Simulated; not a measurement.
# W2CO2 monolayer: following an unstable mode

Which phase does W2CO2 monolayer fall into along its unstable mode, and how much energy does it gain?

Calculated with an electronic-structure code; DFT PBE, scalar-relativistic, plane waves, PAW; PAW set soft_1.

### 1. Starting point

The cell holds 5 atoms: 1 C, 2 W and 2 O. Cell: a = 3.112 Å, b = 3.112 Å, c = 32.600 Å, α = 90.0°, β = 90.0°, γ = 120.0°. Vacuum lies along c.

### 2. Phonons on a q mesh

The cell comes from relaxations at this level that are not shown. Stability and thermal properties need the whole zone. Linear response on a 4×4×1 q mesh gives force constants as far as a supercell of that size would.

File input.yaml:

```yaml
crystal:
  lattice:
    - [3.1120564748, 0.0, 0.0]
    - [-1.5560282374, 2.6951199652, 0.0]
    - [0.0, 0.0, 32.6]
  atoms:
    - { symbol: C, position: [0.0, 0.0, 0.3067484663] }
    - { symbol: W, position: [0.3333333333, 0.6666666667, 0.3406406811] }
    - { symbol: W, position: [0.6666666667, 0.3333333333, 0.2728562514] }
    - { symbol: O, position: [0.6666666667, 0.3333333333, 0.3754383219] }
    - { symbol: O, position: [0.3333333333, 0.6666666667, 0.2380586107] }
  periodic: [true, true, false]
kpoints:
  mp_grid: { grid: [20, 20, 1] }
hamiltonian:
  xc: pbe
  pseudopotentials: { kind: paw, paw: { folder: soft_1 } }
scf:
  occupations: { method: methfessel_paxton, width: 0.2 }
output:
  eigenvalues: true
phonons:
  method: dfpt
  qmesh: [4, 4, 1]
  temperatures: { t_max: 1000, t_step: 50 }
  qpath:
    path:
      - [0.0, 0.0, 0.0]
      - [0.5, 0.0, 0.0]
      - [0.33333333, 0.33333333, 0.0]
      - [0.0, 0.0, 0.0]
    npoints: 10
```

Started as:

```bash
$ dft run input.yaml --threads 4 --pin off --max-ram 16384MiB --backend cpu --events-out ev --progress --plain --runs-dir out
```

Numbers of over 12 decimals in the logs are rounded to 6 here.

The program printed:

```text
Warning: crystal.symmetry: narrowed to the stabiliser of the run's FFT grids — unitary ops 12 → 6. A phonons.method: dfpt run fills in the rows of the dynamical matrix that it does not solve by its symmetry operations, which is exact only for operations that map its FFT grids onto themselves: filled in by any other, the frequencies could depend on the order in which like atoms are typed, or, by more than the grids' own error, on where the crystal sits among the grids' points. Excluded: 6 operations. The run can therefore solve more perturbations, solve them on more k-points, or both, and cost more. [rest of the remark cut]
Engine: dft, aarch64-unknown-linux-gnu
Pseudopotentials: kind: paw
Pseudopotential: C, paw, valence charge 4, recommended cutoff 420 eV (normal), soft_1/C.paw
Pseudopotential: W, paw, valence charge 14, recommended cutoff 420 eV (normal), soft_1/W.paw
Pseudopotential: O, paw, valence charge 6, recommended cutoff 420 eV (normal), soft_1/O.paw
Functional definition: PBE
  parameter kappa = 0.804
  parameter beta = 0.066725
  exchange = pbe_x(kappa = kappa, mu = beta*pi^2/3)
  correlation = pbe_c(beta = beta)
Crystal: 5 atoms, lattice volume = 273.428 Å³
Basis set: ecut = 420 eV, 5317 PW (Γ), exchange–correlation on 48×48×450 points (8 copies of the dense FFT grid, shifted against one another)
Bands: 27, of which v1, the nominal top of the filled ones, is band 22 counted from 1 (21 counted from 0)
Symmetry: 12 space group operations
k-points: 44 of 400 (irreducible under 6 space group operations, time reversal used)
Non-local potential: C, projectors of the file, l = 0: 2, l = 1: 2, l = 2: 1
Non-local potential: W, projectors of the file, l = 0: 3, l = 1: 2, l = 2: 2, l = 3: 1
Non-local potential: O, projectors of the file, l = 0: 2, l = 1: 2, l = 2: 1
PAW form: soft (Blöchl's): semilocal exchange-correlation on the pseudo side does not see the compensation charge
PAW one-centre angular grid: C, 110 points (default); XC on 64 Gauss nodes
PAW one-centre angular grid: W, 590 points (default); XC on 64 Gauss nodes
PAW one-centre angular grid: O, 110 points (default); XC on 64 Gauss nodes
Initial density: superposition of atomic densities (neutral atoms: chi_scale 0, normalization atom)
Initial wavefunctions: pseudopotential atomic-orbital guess
Functional: x = pbe(κ = 0.804, μ = 0.219515), c = pbe(β = 0.066725)
SCF iter   1: F=—  HF=-22162.524193 eV  |F-HF|=—  |Δ(HF+E_count)|=         —  Δρ=7.99e-2  dr2=2.13e1  ethr=3.10e-3  ⟨swp⟩=12.7  Hψ=9093  notcnv=0
preconditioner: auto → LDOS  [metal: Δε(μ)=0.105 eV  Ē_g=11.016 eV  σ=0.200 eV  W_gap=0.42  n_scr=20 (ndim 8)  ℏωp=11.9 eV  f_vac=0.769  D(μ)=1.26/eV (n_scr^D=8)  β→1.0]
SCF iter   2: F=—  HF=-22161.737336 eV  |F-HF|=—  |Δ(HF+E_count)|=   7.87e-1  S|Δr|=    0.00e0  Δρ=9.81e-2  dr2=2.53e1  ethr=3.10e-3  ⟨swp⟩=6.0  Hψ=4920  notcnv=0  defer=11
SCF iter   3: F=—  HF=-22157.014918 eV  |F-HF|=—  |Δ(HF+E_count)|=    4.72e0  S|Δr|=    0.00e0  Δρ=8.21e-3  dr2=1.57e-1  ethr=3.10e-3  ⟨swp⟩=5.3  Hψ=4217  notcnv=0
SCF iter   4: F=—  HF=-22156.998127 eV  |F-HF|=—  |Δ(HF+E_count)|=   1.68e-2  S|Δr|=    0.00e0  Δρ=2.03e-3  dr2=3.31e-2  ethr=3.56e-4  ⟨swp⟩=3.5  Hψ=3323  notcnv=0
SCF iter   5: F=—  HF=-22156.992646 eV  |F-HF|=—  |Δ(HF+E_count)|=   5.48e-3  S|Δr|=    0.00e0  Δρ=1.15e-3  dr2=4.91e-3  ethr=7.51e-5  ⟨swp⟩=3.2  Hψ=2267  notcnv=0
SCF iter   6: F=—  HF=-22156.991909 eV  |F-HF|=—  |Δ(HF+E_count)|=   7.37e-4  S|Δr|=    0.00e0  Δρ=2.63e-4  dr2=2.76e-4  ethr=1.12e-5  ⟨swp⟩=3.5  Hψ=2639  notcnv=0
SCF iter   7: F=—  HF=-22156.991900 eV  |F-HF|=—  |Δ(HF+E_count)|=   8.46e-6  S|Δr|=    0.00e0  Δρ=3.32e-5  dr2=3.48e-6  ethr=6.27e-7  ⟨swp⟩=3.2  Hψ=2509  notcnv=0
SCF iter   8: F=—  HF=-22156.991737 eV  |F-HF|=—  |Δ(HF+E_count)|=   1.63e-4  S|Δr|=    0.00e0  Δρ=1.29e-5  dr2=6.47e-7  ethr=7.91e-9  ⟨swp⟩=4.0  Hψ=3169  notcnv=0
SCF iter   9: F=—  HF=-22156.991738 eV  |F-HF|=—  |Δ(HF+E_count)|=   1.36e-7  S|Δr|=    0.00e0  Δρ=2.72e-6  dr2=1.79e-8  ethr=1.47e-9  ⟨swp⟩=3.5  Hψ=2444  notcnv=0
SCF iter  10: F=—  HF=-22156.991738 eV  |F-HF|=—  |Δ(HF+E_count)|=   6.11e-8  S|Δr|=    0.00e0  Δρ=4.74e-7  dr2=4.82e-10  ethr=4.08e-11  ⟨swp⟩=4.0  Hψ=3015  notcnv=0
SCF iter  11: F=—  HF=-22156.991738 eV  |F-HF|=—  |Δ(HF+E_count)|=  8.95e-10  S|Δr|=    0.00e0  Δρ=9.25e-8  dr2=1.36e-11  ethr=1.09e-12  ⟨swp⟩=3.8  Hψ=3172  notcnv=0
SCF iter  12: F=-22156.991738 eV  HF=-22156.991738 eV  |F-HF|=6.55e-11  |Δ(HF+E_count)|=  3.49e-10  S|Δr|=    0.00e0  Δρ=2.25e-8  dr2=8.87e-13  ethr=1.00e-12  ⟨swp⟩=15.8  Hψ=10835  notcnv=0
SCF 1 converged in 12 iterations: F = -22156.991738 eV  dr2 = 8.87e-13
  greatest PAW one-centre occupation: 0.999 electrons in one spin orbital (limit 2), on the W atom at site 2 (counted from 0), in its partial waves of l = 0
phonons: the bands overlap, so this run is a metal and interpolates without the dipole-dipole term. If the crystal is really an insulator or semiconductor, its LO-TO splitting is missing
NSCF: frozen V_eff on 44 k-points
NSCF: frozen V_eff on 111 k-points
DFPT response loops at q = (0, 0, 0) (fractional): preconditioner auto → none (partly filled bands, converged f_vac=0.778); β = 0.50; Broyden in place of MSR1
NSCF: frozen V_eff on 420 k-points
DFPT response loops at q = (0, 0.25, 0) (fractional): mixed as the last ones told, above
NSCF: frozen V_eff on 222 k-points
DFPT response loops at q = (0, -0.5, 0) (fractional): mixed as the last ones told, above
NSCF: frozen V_eff on 800 k-points
DFPT response loops at q = (0.25, 0.25, 0) (fractional): mixed as the last ones told, above
SCF converged after 12 iterations
Stability not checked: this state was not tested for a lower state beside it, because cold or Methfessel-Paxton smearing, or corrected tetrahedra, fill the levels in a way that the test cannot read (fill_not_monotonic; see scf.lower_state_search)
Free energy (F): -22156.991738 eV
Harris-Foulkes:  -22156.991738 eV  (|F-HF|=6.55e-11)
Internal energy: -22156.990636 eV  (E = F + TS)
E sigma→0 (E₀):  -22156.991462 eV
Entropy (-TS):   -0.001102 eV (-0.220 meV/atom)
Fermi energy:    -5.874255 eV
--- Per-component energies (eV) ---
  E_band       = -1253.764153
  E_kinetic    = 1265.844938
  E_local      = -135185.813229  (includes V_loc(G=0)·N_el)
  E_nonlocal   = 76.987088
  E_hartree    = 66854.027857
  E_xc         = -725.071354
  E_vxc        = -702.736127  (∫ρ·V_xc dr)
  E_paw        = -17579.165569  (= ΣΔE_a)
  E_vpaw       = -416.104267  (= ΣTr[D̂ρ^β])
  E_aug_tail   = 0.001765  (compensation charges beyond the density's cutoff)
  E_ewald      = 63136.197868
  E_smearing   = -0.001102  (= −TS)
  E_closure    = 0.000000  (closes the sum)
  Σ components = -22156.991738   (vs F -22156.991738, Δ=0.00e0)
--- Band table (eV; the first three rows and the last of 44) ---
  k-point 0: bands = [... 18 lower, -8.6882, -8.6882, -8.4338, -8.4338, -6.6458, -5.1688, -5.1688, -4.4216, ... 1 higher]
  k-point 1: bands = [... 18 lower, -9.0497, -8.7182, -8.1541, -8.0686, -6.6215, -5.1303, -5.1286, -4.3695, ... 1 higher]
  k-point 2: bands = [... 18 lower, -9.4705, -8.6400, -8.0249, -7.6349, -6.4922, -5.0321, -5.0041, -4.2141, ... 1 higher]
  k-point 43: bands = [... 18 lower, -10.5567, -10.2493, -6.7750, -6.3542, -6.3468, -4.0509, -3.9970, -3.3346, ... 1 higher]
--- Phonons (Γ-DFPT): 10 representative perturbations + reference (Σ response iterations 54) ---
  ASR residual: 3.399e-5 → 0.000e0 eV/Å²; symmetrization residual: 5.059e-6 eV/Å²
  The last average, over the group as it would stand without the narrowing to the FFT grids, took up to 3.453e-6 eV/Å² of the zone centre's force constants
  ASR residual per site (eV/Å²): 7.72e-6 1.09e-5 1.33e-5 3.40e-5 3.13e-5
  Γ frequencies (cm⁻¹): 0.00 0.00 0.00 129.29 129.29 218.63 315.61 315.61 348.66 348.66 517.05 534.32 637.04 777.78 777.78
--- Phonons (arbitrary-q DFPT): 4 irreducible q on the 4×4×1 mesh ---
  q = [0.0000, 0.0000, 0.0000] (star 1, of the zone-centre solve; hermiticity 3.15e-7, symmetrization 4.74e-13, taken by the last average 1.07e-7): -0.00 -0.00 0.00 129.29 129.29 218.63 315.61 315.61 348.66 348.66 517.05 534.32 637.04 777.78 777.78
  q = [0.0000, 0.2500, 0.0000] (star 6, 15 solved perturbations on 210 of 400 k-point pairs; hermiticity 3.05e-7, symmetrization 9.08e-11, taken by the last average 2.01e-7): -52.33 -48.88 67.58 105.40 116.61 186.25 317.45 329.58 353.83 387.78 485.84 504.69 645.89 778.84 782.13
  q = [0.0000, -0.5000, 0.0000] (star 3, 15 solved perturbations on 111 of 400 k-point pairs; hermiticity 1.96e-7, symmetrization 7.74e-11, taken by the last average 2.45e-7): -89.43 -84.81 90.48 119.41 124.34 203.55 336.43 345.18 384.92 390.36 469.37 477.02 647.81 763.07 770.75
  q = [0.2500, 0.2500, 0.0000] (star 6, 10 solved perturbations in 3050 linear systems a pass and spin channel, the states on 400 of 400 k-point pairs; hermiticity 1.76e-7, symmetrization 6.34e-11, taken by the last average 3.23e-7): -127.78 -46.65 64.11 114.30 138.54 200.04 319.75 364.03 375.47 382.23 468.78 473.78 639.88 767.04 787.84
  sum rule: each row above includes the acoustic sum rule's correction from the zone centre's row sums; it moved no ω² by more than (0.76 cm⁻¹)²
  mesh force constants: q→R imaginary residual 5.79e-18; ASR residual 3.399e-5 → 0.000e0 eV/Å²; symmetrization residual 2.842e-14 eV/Å²
  interpolated dispersion: 31 rows × 15 modes
  density of states and harmonic sums: on the 24×24×1 q-mesh, interpolated from the force constants of a 4×4×1 supercell (no non-analytic term)
  largest difference from the sums on the solved wave vectors: F 1.05e-1 eV, S 1.34e-4 and C_V 2.93e-5 eV/K
  zero-point energy: 0.315590 eV/cell   skipped modes (ω ≤ 0): 107, of them read as no rigid motion or as one in doubt: 104 (1.719e0 modes/cell left out, lowest -127.78 cm⁻¹)   left out of the sums: 1.15e-1 of the cell's modes: C_V's classical limit lies that fraction below 3 k_B per atom; for a crystal, a wire or a layer, F and S can be off by more, and a phonons.interpolated_qmesh denser along its periods is the remedy for the sampling
```

Wall time 39 min (4 threads of Arm Neoverse V1, shared host); peak memory 5.5 GiB; 2.5 h of CPU time.

In the SCF lines HF is the Harris–Foulkes energy and dr2 the Hartree energy of the density residual, in eV; the loop may stop once dr2 is under the threshold and the program's other checks hold. Hψ counts applications of the Hamiltonian.

This step gave:

| Quantity | Value |
| --- | --- |
| gap on the k-mesh | 0 eV |
| sum-rule residual before enforcement | 3.40e-5 eV/Å² |
| lowest frequency on the path | -128.4 cm⁻¹ |
| point group | -3m |
| highest frequency on the path or at a solved wavevector | 788.4 cm⁻¹ |
| area per atom | 1.677 Å² |
| highest optical mode at the zone centre (no LO-TO term) | 777.8 cm⁻¹ |
| lowest optical zone-centre mode | 129.3 cm⁻¹ |
| lowest mode on the q mesh (acoustic modes at Γ apart) | -127.8 cm⁻¹ |

Frequencies (cm⁻¹) solved at each irreducible wavevector; negative means imaginary. Frequencies by wavevector, by row:

| q in reciprocal lattice units | star | mode 1 | mode 2 | mode 3 | mode 4 | mode 13 | mode 14 | mode 15 |
| --- | --- | --- | --- | --- | --- | --- | --- | --- |
| 0 0 0 | 1 | 0 | 0 | 0 | 129.3 | 637 | 777.8 | 777.8 |
| 0 0.25 0 | 6 | -52.3 | -48.9 | 67.6 | 105.4 | 645.9 | 778.8 | 782.1 |
| 0 -0.5 0 | 3 | -89.4 | -84.8 | 90.5 | 119.4 | 647.8 | 763.1 | 770.8 |
| 0.25 0.25 0 | 6 | -127.8 | -46.6 | 64.1 | 114.3 | 639.9 | 767 | 787.8 |

Interpolated from a 4×4×1 q mesh. Phonon branches along the path, in cm⁻¹:

| point | branch 1 | branch 2 | branch 3 | branch 4 | branch 12 | branch 13 | branch 14 | branch 15 |
| --- | --- | --- | --- | --- | --- | --- | --- | --- |
| Γ | 0 | 0 | 0 | 129 | 534 | 637 | 778 | 778 |
| halfway | -52 | -49 | 68 | 105 | 505 | 646 | 779 | 782 |
| M | -89 | -85 | 90 | 119 | 477 | 648 | 763 | 771 |
| halfway | -105 | -84 | 74 | 123 | 470 | 641 | 767 | 780 |
| K | -75 | -75 | -70 | 136 | 466 | 634 | 779 | 779 |
| halfway | -103 | 51 | 59 | 101 | 490 | 646 | 775 | 786 |
| Γ | 0 | 0 | 0 | 129 | 534 | 637 | 778 | 778 |

Symmetry leaves 4 wavevectors to solve. The lowest mode among them, the acoustic zeros apart, lies at q = (0.25, 0.25, 0) and is imaginary, 127.8i cm⁻¹, so the energy falls along it.

### 3. The mode frozen in, largest atomic shift 0 Å

The mode followed lies at q = (0, -0.5, 0) with frequency 89.4i cm⁻¹, one of the unstable modes though not the softest. At small amplitude the distorted cell has space group no. 11 by a symmetry search on the positions. The undistorted cell that holds it gives the zero of energy on the same k mesh.

System of this step: W2CO2 monolayer. The cell holds 10 atoms: 2 C, 4 W and 4 O. Its edges and angles: a = 3.112 Å, b = 5.390 Å, c = 32.600 Å, α = 90.0°, β = 90.0°, γ = 90.0°. It derives from W2CO2. Vacuum lies along c.

File input.yaml:

```yaml
crystal:
  lattice:
    - [3.1120564748, 0.0, 0.0]
    - [-1.0e-10, 5.3902399304, 0.0]
    - [0.0, 0.0, 32.6]
  atoms:
    - { symbol: C, position: [0.0, 0.0, 0.3067484663] }
    - { symbol: C, position: [0.5, 0.5, 0.3067484663] }
    - { symbol: W, position: [0.0, 0.3333333333, 0.3406406811] }
    - { symbol: W, position: [0.5, 0.8333333333, 0.3406406811] }
    - { symbol: W, position: [0.5, 0.1666666667, 0.2728562514] }
    - { symbol: W, position: [1.0, 0.6666666667, 0.2728562514] }
    - { symbol: O, position: [0.5, 0.1666666667, 0.3754383219] }
    - { symbol: O, position: [1.0, 0.6666666667, 0.3754383219] }
    - { symbol: O, position: [0.0, 0.3333333333, 0.2380586107] }
    - { symbol: O, position: [0.5, 0.8333333333, 0.2380586107] }
  periodic: [true, true, false]
kpoints:
  mp_grid: { grid: [12, 8, 1] }
hamiltonian:
  xc: pbe
  pseudopotentials: { kind: paw, paw: { folder: soft_1 } }
scf:
  occupations: { method: methfessel_paxton, width: 0.2 }
output:
  forces: true
  stress: true
  eigenvalues: true
```

The program printed:

```text
[...]
Crystal: 10 atoms, lattice volume = 546.856 Å³
Basis set: ecut = 420 eV, 10693 PW (Γ), exchange–correlation on 48×80×450 points (8 copies of the dense FFT grid, shifted against one another)
Bands: 54, of which v1, the nominal top of the filled ones, is band 44 counted from 1 (43 counted from 0)
Symmetry: 8 space group operations
[...]
k-points: 35 of 96
[...]
k-point 0: bands = [... 40 lower, -8.5767, -8.4335, -8.4331, -6.6461, -5.3310, -5.2485, -5.1689, -5.1678, ... 6 higher]
  k-point 1: bands = [... 40 lower, -8.5904, -8.0991, -7.9564, -6.6020, -5.4600, -5.2179, -5.1079, -5.1072, ... 6 higher]
  k-point 2: bands = [... 40 lower, -8.5813, -8.0312, -7.4364, -6.3756, -5.7894, -5.1667, -4.9773, -4.9029, ... 6 higher]
  k-point 34: bands = [... 40 lower, -8.5760, -8.5760, -5.3311, -5.3311, -5.2496, -5.2496, -4.2126, -4.2126, ... 6 higher]
[key lines of the parts left out:]
SCF converged after 10 iterations
Free energy (F): -44313.986326 eV
Fermi energy:    -5.857962 eV
P = ½ c Tr σ = -0.0704 N/m
```

Run time: 27 s. Hardware: 4 threads; peak memory 1.5 GiB; 1.8 min of CPU time.

Numbers from this step:

* energy from the undistorted cell: 0 meV/atom

### 4. The mode frozen in, largest atomic shift 0.14 Å

The atoms are moved along the unstable eigenvector, the largest shift by 0.14 Å, with the cell fixed.

File input.yaml:

```yaml
crystal:
  lattice:
    - [3.1120564748, 0.0, 0.0]
    - [-1.0e-10, 5.3902399304, 0.0]
    - [0.0, 0.0, 32.6]
  atoms:
    - { symbol: C, position: [0.0, 0.0066938292, 0.3108978713] }
    - { symbol: C, position: [0.5, 0.4933061708, 0.3025990612] }
    - { symbol: W, position: [0.0, 0.3512868526, 0.340550191] }
    - { symbol: W, position: [0.5, 0.8153798141, 0.3407311713] }
    - { symbol: W, position: [0.5, 0.1487131474, 0.2729467416] }
    - { symbol: W, position: [1.0, 0.6846201859, 0.2727657613] }
    - { symbol: O, position: [0.5, 0.1701430673, 0.372880895] }
    - { symbol: O, position: [1.0, 0.663190266, 0.3779957488] }
    - { symbol: O, position: [0.0, 0.3298569327, 0.2406160376] }
    - { symbol: O, position: [0.5, 0.836809734, 0.2355011838] }
  periodic: [true, true, false]
kpoints:
  mp_grid: { grid: [12, 8, 1] }
hamiltonian:
  xc: pbe
  pseudopotentials: { kind: paw, paw: { folder: soft_1 } }
scf:
  occupations: { method: methfessel_paxton, width: 0.2 }
output:
  forces: true
  stress: true
  eigenvalues: true
  write_density: true
  write_potential: true
  elf: true
  volumetric_format: npy
```

The program printed:

```text
[...]
Crystal: 10 atoms, lattice volume = 546.856 Å³
Basis set: ecut = 420 eV, 10693 PW (Γ), exchange–correlation on 48×80×450 points (8 copies of the dense FFT grid, shifted against one another)
Bands: 54, of which v1, the nominal top of the filled ones, is band 44 counted from 1 (43 counted from 0)
Symmetry: 4 space group operations
[...]
k-points: 35 of 96
[...]
k-point 0: bands = [... 40 lower, -8.4130, -8.3000, -8.2860, -6.7975, -5.3827, -5.3040, -5.2771, -5.1091, ... 6 higher]
  k-point 1: bands = [... 40 lower, -8.3176, -8.0165, -8.0118, -6.7786, -5.5454, -5.4555, -5.1220, -5.0535, ... 6 higher]
  k-point 2: bands = [... 40 lower, -8.4132, -7.8612, -7.5622, -6.6011, -5.9346, -5.5706, -5.0806, -4.9112, ... 6 higher]
  k-point 34: bands = [... 40 lower, -8.4148, -8.4148, -5.3889, -5.3889, -5.3037, -5.3037, -4.5370, -4.5370, ... 6 higher]
[key lines of the parts left out:]
SCF converged after 10 iterations
Free energy (F): -44314.022515 eV
Fermi energy:    -6.052438 eV
P = ½ c Tr σ = -1.3031 N/m
```

Elapsed: 38 s, on 4 threads; peak memory 1.5 GiB.

This step gave:

```
energy from the undistorted cell : -3.646 meV/atom
```

The energy, extrapolated to zero smearing, is -3.65 meV/atom against the undistorted cell.

### 5. Energy along the mode, all amplitudes (two of the runs are shown above)

An imaginary frequency means negative curvature, so the energy should fall and then rise again as anharmonic terms take over.

Numbers from this step:

* depth at the lowest point sampled: 3.646 meV/atom
* largest atomic shift at that point: 0.14 Å

The energy from the parent by largest atomic shift:

| largest atomic shift (Å) | energy from the parent (meV/atom) |
| --- | --- |
| 0.0000 | 0 |
| 0.0400 | -0.881 |
| 0.0800 | -2.83 |
| 0.1400 | -3.65 |
| 0.2200 | 13.9 |

Displacement at unit largest shift by atom:

| atom | x (Å) | y (Å) | z (Å) | size |
| --- | --- | --- | --- | --- |
| C1 | 0.000 | 0.258 | 0.966 | 1.000 |
| C2 | 0.000 | -0.258 | -0.966 | 1.000 |
| W3 | 0.000 | 0.691 | -0.021 | 0.691 |
| W4 | 0.000 | -0.691 | 0.021 | 0.691 |
| W5 | 0.000 | -0.691 | 0.021 | 0.691 |
| W6 | 0.000 | 0.691 | -0.021 | 0.691 |
| O7 | 0.000 | 0.134 | -0.596 | 0.611 |
| O8 | 0.000 | -0.134 | 0.596 | 0.611 |
| O9 | 0.000 | -0.134 | 0.596 | 0.611 |
| O10 | 0.000 | 0.134 | -0.596 | 0.611 |

The lowest of the steps tried is at 0.14 Å, 3.65 meV/atom below the parent; the bottom of the well need not coincide with a step.

[end of part 1 of 3]

[Logs are printed without paths, hosts, clocks, repeated set-up lines and the standing remarks that a program may print on its own settings, such as how far it seeks lower states.]

[Hosts, paths, dates, database ids (printed as entryN), source tags and the programs' standing remarks are cut or masked in the printed files.]
